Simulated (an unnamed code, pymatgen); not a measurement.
**An unknown phase: cell and symmetry from its lines**

Radiation: Co Kα (mean) X-rays, λ = 1.79026 Å. One phase. It contains K, N and H.

The pattern is calculated, not measured: kinematic powder X-ray diffraction, neutral independent atoms without anomalous dispersion, Lorentz-polarisation factor of an unpolarised beam without monochromator (pymatgen; isotropic B of 1.09 Å² (K), 1.1 Å² (N) and 1.5 Å² (H)). In this Laue class inequivalent planes fall at the same angle; a line is named by one strong member, which may differ between radiations. Listed are lines of intensity 1 or more between 10° and 55°.

| 2θ (°) | I |
| --- | --- |
| 25.966 | 5.8 |
| 26.140 | 6.0 |
| 30.223 | 100.0 |
| 43.158 | 61.5 |
| 43.380 | 68.7 |
| 51.254 | 3.6 |
| 53.402 | 7.2 |
| 53.780 | 16.8 |

Find the lattice, the cell and the symmetry.

A cell with hexagonal axes accounts for every line: 1/d² = 4(h² + hk + k²)/(3a²) + l²/c². Least squares over the listed lines gives 4/(3a²) = 0.056824 and 1/c² = 0.006999 Å⁻².

```
2θ (°)  1/d² obs  hkl  1/d² calc
25.966   0.06299  003    0.06299
26.140   0.06382  101    0.06382
30.223   0.08482  012    0.08482
43.158   0.16882  104    0.16881
43.380   0.17047  110    0.17047
51.254   0.23346  113    0.23347
53.402   0.25198  006    0.25198
53.780   0.25529  202    0.25529
```

Cell: a = 4.8440 Å, c = 11.9528 Å; volume 242.9 Å³.

All indices obey -h+k+l=3n, so the lattice is rhombohedrally centred (R). The space group sets no further condition on zones or rows. Absences alone leave R3, R-3, R32, R3m and R-3m; intensities must choose among them.

The lines alone don't give the cell's content. In the model, 3 formula units of K2HN fill the cell, 20.2 Å³ a site, density 1.91 g/cm³.

The structure behind the pattern is K₂HN in R3m (no. 160):

```csv
site,atom,x,y,z
3a,K,0,0,0.2362
3a,K,2/3,1/3,0.0583
3a,N,0,0,0.0140
3a,H,2/3,1/3,0.2600
```

The structure is made up (other elements in a known structure type) and was relaxed with DFT (PBEsol) in that symmetry; it need not be stable.

Wall times of the underlying runs (K2HN), all on 4 threads of Arm Neoverse V2, shared host:

| program | run | level | atoms | k-mesh | cutoff | wall time |
| --- | --- | --- | --- | --- | --- | --- |
| pymatgen | X-ray powder pattern | – | – | – | – | 1.1 s |
| unnamed code | cell relaxation | PBEsol | 4 | 7×7×7 | 420 eV | 14 s |

[Logs are printed without paths, hosts, clocks, repeated set-up lines and the standing remarks that a program may print on its own settings, such as how far it seeks lower states.]

[A formula made up here can match a known compound.]
